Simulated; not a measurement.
# I(V) of V(100) / 2 layers MgO / V(100), part 2 of 2

How does V(100) / 2 layers MgO / V(100) conduct as the bias rises, and where does the voltage fall?

unnamed code; plane-wave DFT, PBE+D3(BJ), PAW files; relaxation of a short slab with its lowest layers held; PAW set soft_1 (the session's first sound run).

So far. Step 2 (Relaxing the junction's middle): The largest force component on a free atom ends at 0.021 eV/Å, under the tolerance of 0.03, after 8 steps.

## 3. Current against voltage

Bulk layers are now laid under and over the relaxed middle, so that the leads repeat exactly. The density is solved on a 6×6 mesh with one point along the slab's normal, since vacuum closes the cell; the transmission takes a finer 18×18 mesh, because tunnelling weighs small parts of the zone. The current is taken at 300 K, and the energy step of 0.036 eV resolves that Fermi function; the density is filled with the wider smearing of 0.1 eV, which the coarser mesh needs. The outer part of each lead acts as a reservoir.

This step: plane-wave DFT, PBE, PAW files; density and current solved under bias between two reservoirs (Landauer), middle relaxed in a short slab, bulk layers laid on; PAW set soft_1.

System of this step: V(100) / 2 layers MgO / V(100). The cell holds 35 atoms: 31 V, 2 O and 2 Mg. Its edges and angles: a = 3.026 Å, b = 3.026 Å, c = 63.451 Å, α = 90.0°, β = 90.0°, γ = 90.0°. It derives from MgO and V. Regions: left lead, 16 atoms (16 V); barrier, 4 atoms (2 O and 2 Mg); right lead, 15 atoms (15 V). Vacuum lies along c.

input.yaml

```yaml
crystal:
  lattice:
    - [3.026, 0.0, 0.0]
    - [0.0, 3.026, 0.0]
    - [0.0, 0.0, 63.4507415397]
  atoms:
    - { symbol: V, position: [0.5, 0.5, 0.1103217997] }
    - { symbol: V, position: [0.0, 0.0, 0.1341670687] }
    - { symbol: V, position: [0.5, 0.5, 0.1580123377] }
    - { symbol: V, position: [0.0, 0.0, 0.1818576067] }
    - { symbol: V, position: [0.5, 0.5, 0.2057028757] }
    - { symbol: V, position: [0.0, 0.0, 0.2295481447] }
    - { symbol: V, position: [0.5, 0.5, 0.2533934137] }
    - { symbol: V, position: [0.0, 0.0, 0.2772386827] }
    - { symbol: V, position: [0.5, 0.5, 0.3010839517] }
    - { symbol: V, position: [0.0, 0.0, 0.3249292207] }
    - { symbol: V, position: [0.5, 0.5, 0.3487744897] }
    - { symbol: V, position: [0.0, 0.0, 0.3726197587] }
    - { symbol: V, position: [0.5, 0.5, 0.3964650277] }
    - { symbol: V, position: [0.0, 0.0, 0.4203102967] }
    - { symbol: V, position: [0.5, 0.5, 0.4437063563] }
    - { symbol: V, position: [0.0, 0.0, 0.4637341687] }
    - { symbol: O, position: [0.0, 0.0, 0.4960792108] }
    - { symbol: Mg, position: [0.5, 0.5, 0.494657591] }
    - { symbol: O, position: [0.5, 0.5, 0.5275442224] }
    - { symbol: Mg, position: [0.0, 0.0, 0.5289826842] }
    - { symbol: V, position: [0.5, 0.5, 0.5597815207] }
    - { symbol: V, position: [0.0, 0.0, 0.5796897033] }
    - { symbol: V, position: [0.5, 0.5, 0.6035349723] }
    - { symbol: V, position: [0.0, 0.0, 0.6273802413] }
    - { symbol: V, position: [0.5, 0.5, 0.6512255103] }
    - { symbol: V, position: [0.0, 0.0, 0.6750707793] }
    - { symbol: V, position: [0.5, 0.5, 0.6989160483] }
    - { symbol: V, position: [0.0, 0.0, 0.7227613173] }
    - { symbol: V, position: [0.5, 0.5, 0.7466065863] }
    - { symbol: V, position: [0.0, 0.0, 0.7704518553] }
    - { symbol: V, position: [0.5, 0.5, 0.7942971243] }
    - { symbol: V, position: [0.0, 0.0, 0.8181423933] }
    - { symbol: V, position: [0.5, 0.5, 0.8419876623] }
    - { symbol: V, position: [0.0, 0.0, 0.8658329313] }
    - { symbol: V, position: [0.5, 0.5, 0.8896782003] }
kpoints:
  mp_grid: { grid: [6, 6, 1] }
hamiltonian:
  xc: pbe
  pseudopotentials: { kind: paw, paw: { folder: soft_1 } }
scf:
  occupations: { method: fermi_dirac, width: 0.1 }
  max_iter: 80
output:
  current_voltage:
    leads: [[5, 7], [28, 30]]
    bias: [0.25, 0.5, 1.0]
    kmesh: [18, 18]
    de: 0.036
    electrode_ends: [15, 20]
  write_potential: true
  write_density: true
  volumetric_format: npy
  elf: true
```

Started as:

```bash
$ dft run input.yaml --threads 4 --pin off --max-ram 15360MiB --backend cpu --events-out ev --progress --plain --runs-dir out
```

Numbers of over 12 decimals in the logs are rounded to 6 here.

Log:

```text
[...]
Crystal: 35 atoms, lattice volume = 580.998 Å³
Basis set: ecut = 420 eV, 11181 PW (Γ)
Bands: 261, of which v1, the nominal top of the filled ones, is band 218 counted from 1 (217 counted from 0)
Symmetry: 8 space group operations
[...]
k-points: 10 of 36
[...]
SCF iter   1: F=—  HF=-95291.615896 eV  |F-HF|=—  |Δ(HF+E_count)|=         —  Δρ=1.05e-1  dr2=1.46e3  ethr=3.10e-3  ⟨swp⟩=8.8  Hψ=12211  notcnv=0
[...]
SCF iter  16: F=-95269.016185 eV  HF=-95269.016185 eV  |F-HF|=5.03e-8  |Δ(HF+E_count)|=   6.33e-8  Δρ=2.43e-6  dr2=8.46e-8  ethr=2.30e-11  ⟨swp⟩=20.2  Hψ=15204  notcnv=0
SCF 1 converged in 16 iterations: F = -95269.016185 eV  dr2 = 8.46e-8
[...]
bias +0 V, iteration  1: dr2 3.28e-1 eV, mean Fermi level 11.9861 eV
bias +0 V, iteration  2: dr2 3.57e-3 eV, mean Fermi level 11.9875 eV
bias +0 V, iteration  3: dr2 8.66e-4 eV, mean Fermi level 11.9859 eV
bias +0 V, iteration  4: dr2 1.31e-4 eV, mean Fermi level 11.9867 eV
bias +0 V, iteration  5: dr2 7.64e-5 eV, mean Fermi level 11.9867 eV
bias +0 V, iteration  6: dr2 1.83e-5 eV, mean Fermi level 11.9867 eV
bias +0 V, iteration  7: dr2 8.37e-7 eV, mean Fermi level 11.9867 eV
bias +0 V, iteration  8: dr2 2.81e-8 eV, mean Fermi level 11.9868 eV
bias +0.25 V, iteration  1: dr2 7.82e2 eV, mean Fermi level 11.9898 eV
bias +0.25 V, iteration  2: dr2 1.43e2 eV, mean Fermi level 11.9846 eV
bias +0.25 V, iteration  3: dr2 1.74e0 eV, mean Fermi level 11.9828 eV
bias +0.25 V, iteration  4: dr2 7.09e-3 eV, mean Fermi level 11.9841 eV
bias +0.25 V, iteration  5: dr2 3.15e-4 eV, mean Fermi level 11.9841 eV
bias +0.25 V, iteration  6: dr2 2.87e-5 eV, mean Fermi level 11.9840 eV
bias +0.25 V, iteration  7: dr2 4.45e-6 eV, mean Fermi level 11.9840 eV
bias +0.25 V, iteration  8: dr2 8.42e-7 eV, mean Fermi level 11.9840 eV
bias +0.25 V, iteration  9: dr2 8.06e-8 eV, mean Fermi level 11.9840 eV
bias +0.5 V, iteration  1: dr2 3.87e-2 eV, mean Fermi level 11.9815 eV
bias +0.5 V, iteration  2: dr2 6.32e-3 eV, mean Fermi level 11.9812 eV
bias +0.5 V, iteration  3: dr2 8.21e-4 eV, mean Fermi level 11.9810 eV
bias +0.5 V, iteration  4: dr2 1.00e-4 eV, mean Fermi level 11.9810 eV
bias +0.5 V, iteration  5: dr2 1.32e-5 eV, mean Fermi level 11.9810 eV
bias +0.5 V, iteration  6: dr2 1.88e-6 eV, mean Fermi level 11.9810 eV
bias +0.5 V, iteration  7: dr2 1.02e-7 eV, mean Fermi level 11.9810 eV
bias +0.5 V, iteration  8: dr2 1.00e-8 eV, mean Fermi level 11.9810 eV
bias +1 V, iteration  1: dr2 1.37e-2 eV, mean Fermi level 11.9754 eV
bias +1 V, iteration  2: dr2 1.95e-2 eV, mean Fermi level 11.9753 eV
bias +1 V, iteration  3: dr2 4.71e-3 eV, mean Fermi level 11.9752 eV
bias +1 V, iteration  4: dr2 2.33e-3 eV, mean Fermi level 11.9750 eV
bias +1 V, iteration  5: dr2 1.68e-4 eV, mean Fermi level 11.9749 eV
bias +1 V, iteration  6: dr2 3.96e-5 eV, mean Fermi level 11.9749 eV
bias +1 V, iteration  7: dr2 3.63e-6 eV, mean Fermi level 11.9749 eV
bias +1 V, iteration  8: dr2 3.52e-7 eV, mean Fermi level 11.9749 eV
bias +1 V, iteration  9: dr2 1.61e-7 eV, mean Fermi level 11.9749 eV
bias +1 V, iteration 10: dr2 2.47e-8 eV, mean Fermi level 11.9749 eV
transmission: 194 of 1870 steps passed
transmission: 374 of 1870 steps passed
[...]
transmission: 1870 of 1870 steps passed
[...]
SCF converged after 16 iterations
Free energy (F): -95269.016185 eV
[...]
Internal energy: -95267.307059 eV  (E = F + TS)
E sigma→0 (E₀):  -95268.161622 eV
Entropy (-TS):   -1.709126 eV (-48.832 meV/atom)
Fermi energy:    11.981782 eV
[...]
--- Band table (eV; the first three rows and the last of 10) ---
  k-point 0: bands = [... 214 lower, 12.3954, 12.3984, 12.4234, 12.4234, 12.4460, 12.4460, 12.4646, 12.4758, ... 39 higher]
  k-point 1: bands = [... 214 lower, 12.2193, 12.2331, 12.2465, 12.3123, 12.3142, 12.3169, 12.3390, 12.4201, ... 39 higher]
  k-point 2: bands = [... 214 lower, 12.0874, 12.0948, 12.1471, 12.1970, 12.2021, 12.2235, 12.2307, 12.2471, ... 39 higher]
  k-point 9: bands = [... 214 lower, 11.7221, 11.8361, 11.8361, 12.1617, 12.1617, 12.2652, 12.2652, 12.6588, ... 39 higher]
--- Current–voltage curve ---
  leads      : [5, 7] from 7.00 to 26.67 and [28, 30] from 36.78 to 56.45 Å, reservoirs outside 19.52 and 43.93
  electrodes : end at 29.42 and 35.52 Å
  density    : 509 bands, filled at a thermal energy of 1.000e-1 eV; current at 300 K
  bias (V)   current (A)   every other point   every other energy   edges, levels   drop (V)   electrons moved   misfit (meV)   iterations
        +0      0.0000e0            0.0000e0             0.0000e0        0.0000e0     +0.000            0.00e0           35.5   8
     +0.25     4.3514e-7           4.6469e-7            4.3533e-7       6.7837e-9     +0.247           3.97e-3           36.1   9
      +0.5     1.1565e-6           1.1300e-6            1.1547e-6       1.4548e-8     +0.492           7.81e-3           36.7   8
        +1     1.1728e-6           1.2251e-6            1.1964e-6       1.2504e-7     +0.987           1.56e-2           37.4   10
  At 0 V the conductance is 1.6782e-6 S, 1.8328e13 S/m².
```

Wall time 40 min (4 threads of Arm Neoverse V1, shared host); peak memory 7.2 GiB; 2.5 h of CPU time.

This run has no spin polarisation although its electron count is odd.

This step gave:

* free energy: -95269.0162 eV
* energy at zero smearing: -95268.1616 eV
* Fermi energy: 11.98 eV
* conductance at 0 V: 1.83e13 S/m²
* conductance at 0 V per cell: 0.02166 G₀
* current at 0.25 V: 4.35e-7 A
* voltage drop at 0.25 V: 0.2469 V
* current at 0.5 V: 1.16e-6 A
* voltage drop at 0.5 V: 0.4924 V
* current at 1 V: 1.17e-6 A
* voltage drop at 1 V: 0.9870 V
* cell area: 9.157 Å²
* I/V at the lowest positive bias, per cell: 0.02246 G₀

Cell area 9.157 Å². Table of current through one cell, I by bias:

```
bias (V)  current through one cell, I (μA)
   0.000                                 0
   0.250                             0.435
   0.500                              1.16
   1.000                              1.17
```

Curves for up to five of the biases; the window between the two Fermi levels is ±V/2. Table of transmission per spin, zone mean by energy, zero at the mean Fermi level; read off at these points:

```
energy (eV)     0 V  0.25 V    0.5 V      1 V
     -0.792       -       -        -   0.0184
     -0.720       -       -        -   0.0177
     -0.648       -       -        -   0.0178
     -0.540       -       -   0.0327   0.0121
     -0.468       -       -   0.0316   0.0152
     -0.396       -  0.0307   0.0270   0.0211
     -0.324       -  0.0237   0.0225   0.0168
     -0.252  0.0469  0.0326   0.0172   0.0156
     -0.144  0.0477  0.0249   0.0229   0.0175
     -0.072  0.0242  0.0257   0.0223   0.0346
      0.000  0.0211  0.0229   0.0218   0.0291
      0.072  0.0187  0.0182   0.0192   0.0121
      0.144  0.0166  0.0165   0.0260  0.00943
      0.252  0.0251  0.0189   0.0658  0.00827
      0.324       -  0.0361   0.0148  0.00558
      0.396       -  0.0218  0.00905  0.00380
      0.468       -       -  0.00705  0.00354
      0.540       -       -  0.00570  0.00362
      0.648       -       -        -  0.00321
      0.720       -       -        -  0.00269
      0.792       -       -        -  0.00352
```

Table of open channels of the leads at 0 V, zone mean by energy, zero at the Fermi level:

```
energy (eV)  channels left  channels right
     -0.288           2.77            2.77
     -0.252           2.98            2.98
     -0.216           2.90            2.95
     -0.180           2.82            2.82
     -0.144           2.79            2.80
     -0.108           2.77            2.77
     -0.072           2.61            2.61
     -0.036           2.50            2.53
      0.000           2.44            2.44
      0.036           2.39            2.42
      0.072           2.33            2.33
      0.108           2.19            2.22
      0.144           2.10            2.10
      0.180           2.05            2.05
      0.216           1.98            2.01
      0.252           1.84            1.84
      0.288           1.71            1.71
```

The Hartree potential energy less that at 0 V, planar mean by z:

```
z (Å)  0.25 V (eV)  0.5 V (eV)  1 V (eV)
  0.0     -0.00269    -0.00474  -0.00714
  2.5       0.0630       0.127     0.255
  5.0        0.120       0.240     0.480
  7.5        0.122       0.244     0.488
 10.0        0.122       0.244     0.488
 12.5        0.122       0.244     0.488
 15.0        0.122       0.243     0.486
 17.5        0.121       0.240     0.481
 20.0        0.121       0.241     0.481
 22.5        0.120       0.236     0.470
 25.0        0.121       0.241     0.479
 27.5        0.116       0.228     0.451
 30.0        0.113       0.226     0.455
 32.5     -0.00597    -0.00708  -0.00975
 35.0       -0.121      -0.235    -0.463
 37.5       -0.123      -0.243    -0.477
 40.0       -0.127      -0.254    -0.511
 42.5       -0.125      -0.250    -0.506
 45.0       -0.127      -0.254    -0.511
 47.5       -0.127      -0.254    -0.510
 50.0       -0.128      -0.255    -0.511
 52.5       -0.128      -0.256    -0.512
 55.0       -0.128      -0.256    -0.512
 57.5       -0.131      -0.262    -0.525
 60.0      -0.0928      -0.185    -0.369
 62.5      -0.0277     -0.0549    -0.107
```

ELF in the ca plane at fractional y = 0.500, with atoms of V and Mg and O within 0.2 Å of it. It is the smooth field of the valence electrons, not physical close to the nuclei.

Values, 5 rows by 16 columns, each cell a mean:
```
0.33 0.48 0.28 0.33 0.48 0.26 0.36 0.49 0.14 0.05 0.20 0.35 0.16 0.30 0.49 0.30
0.36 0.38 0.43 0.37 0.37 0.42 0.36 0.54 0.19 0.18 0.56 0.74 0.30 0.51 0.35 0.37
0.45 0.28 0.57 0.47 0.27 0.56 0.46 0.49 0.22 0.20 0.61 0.62 0.43 0.67 0.26 0.48
0.29 0.43 0.32 0.30 0.42 0.30 0.30 0.55 0.16 0.12 0.48 0.70 0.21 0.37 0.41 0.30
0.41 0.47 0.37 0.42 0.47 0.35 0.45 0.45 0.14 0.06 0.11 0.19 0.20 0.41 0.49 0.38
```
Columns run along c (16.0 Å, from fractional 0.35 to 0.61 of the cell), rows up along a (3.0 Å). Atoms in or near the plane, at fractional coordinates: V at (0.40, 0.50), V at (0.44, 0.50), Mg at (0.49, 0.50), O at (0.53, 0.50), V at (0.56, 0.50), V at (0.60, 0.50).

Valence density in the ca plane at fractional y = 0.500, with atoms of V and Mg and O within 0.2 Å of it. It is the smooth field of the valence electrons, not physical close to the nuclei.

Ten steps, logarithmic in the rise over the least value, from '0' (0 e/Å³) to '9' (24 e/Å³), each cell a mean:
```
11111111100000000000000011111111111111111111
11123211100000000122210123211112321111122221
11257631100046511255421466421125763111146642
11378851100279831467632688621147885111268862
11368741100169731366532588621136874111258862
11135421100013200234311355311123542111135531
11111111100000000011100111111111111111111111
11111111100000000000000011111111111111111111
```
Columns run along c (16.0 Å, from fractional 0.42 to 0.67 of the cell), rows up along a (3.0 Å). Atoms in or near the plane, at fractional coordinates: V at (0.44, 0.50), Mg at (0.49, 0.50), O at (0.53, 0.50), V at (0.56, 0.50), V at (0.60, 0.50), V at (0.65, 0.50).

Electrostatic potential energy in the ca plane at fractional y = 0.500, with atoms of V and Mg and O within 0.2 Å of it. With pseudopotentials it is smooth inside the atoms' cores, unlike the true potential.

Ten even steps from '0' (-30 eV) to '9' (14 eV), each cell a mean:
```
99999999999999999999999999999999999999999999
99985469999864689999876789999998645799986468
99830016999510149999610268732586100389941015
99710104898201028998400048400274000169820102
99720005998300038998500058600385000179830003
99962137999731369999742589966897412589963137
99998889999988899999988899999999878999998889
99999999999999999999999999999999999999999999
```
Columns run along c (16.0 Å, from fractional 0.37 to 0.62 of the cell; values clipped at the 3rd and 97th percentile), rows up along a (3.0 Å). Atoms in or near the plane, at fractional coordinates: V at (0.40, 0.50), V at (0.44, 0.50), Mg at (0.49, 0.50), O at (0.53, 0.50), V at (0.56, 0.50), V at (0.60, 0.50).

The biased cycles converged, and the potential of a lead differs from one period to the next by at most 37 meV, within some hundredths of an eV as wanted.

By hand: at 1 V the transmission averages 0.0159 per spin between −V/2 and V/2, so I ≈ G0 T V = 7.748×10⁻⁵ S × 0.0159 × 1 V = 1.2e-6 A, against 1.2e-6 A from the program's sum.

## 4. Differences of the sweep

This step: plane-wave DFT, PBE, PAW files; density and current solved under bias between two reservoirs (Landauer), differences of the sweep; PAW set soft_1.

Table of dI/dV by differences by bias:

```
bias (V)  dI/dV by differences (G0 a cell)
   0.125                            0.0225
   0.375                            0.0372
   0.750                            4.2e-4
```

## 5. Outcome

| Property | Result |
| --- | --- |
| conductance at 0 V | 1.8e13 S/m² |
| current density at 0.25 V | 4.75e12 A/m² |
| current density at 0.5 V | 1.26e13 A/m² |
| current density at 1 V | 1.28e13 A/m² |
| voltage drop at 1 V | 0.987 V |

In words: The junction passes 1.3e13 A/m² at 1 V and has a conductance of 1.8e13 S/m² at 0 V. With 0.022 G0 per surface cell the junction is in the tunnelling regime. 98.7 % of the bias falls between the cuts in the two leads at 1 V, the rest at the reservoirs. I/V changes by a factor of 0.67 from 0.25 to 1 V: the curve is uneven. Inside the window of the last bias the transmission varies by a factor of 18, so the current hangs on where the levels lie against the Fermi energies. On every other k-point the current differs by up to 6.8 % (at 0.25 V), a sign, though no proof, that the mesh serves. A semilocal functional makes the barrier's gap too small, which is expected to leave the current too high. The MgO is strained by 1.6 % in plane.

[Logs are printed without paths, hosts, clocks, repeated set-up lines and the standing remarks that a program may print on its own settings, such as how far it seeks lower states.]

[Hosts, paths, dates, database ids (printed as entryN), source tags and the programs' standing remarks are cut or masked in the printed files.]
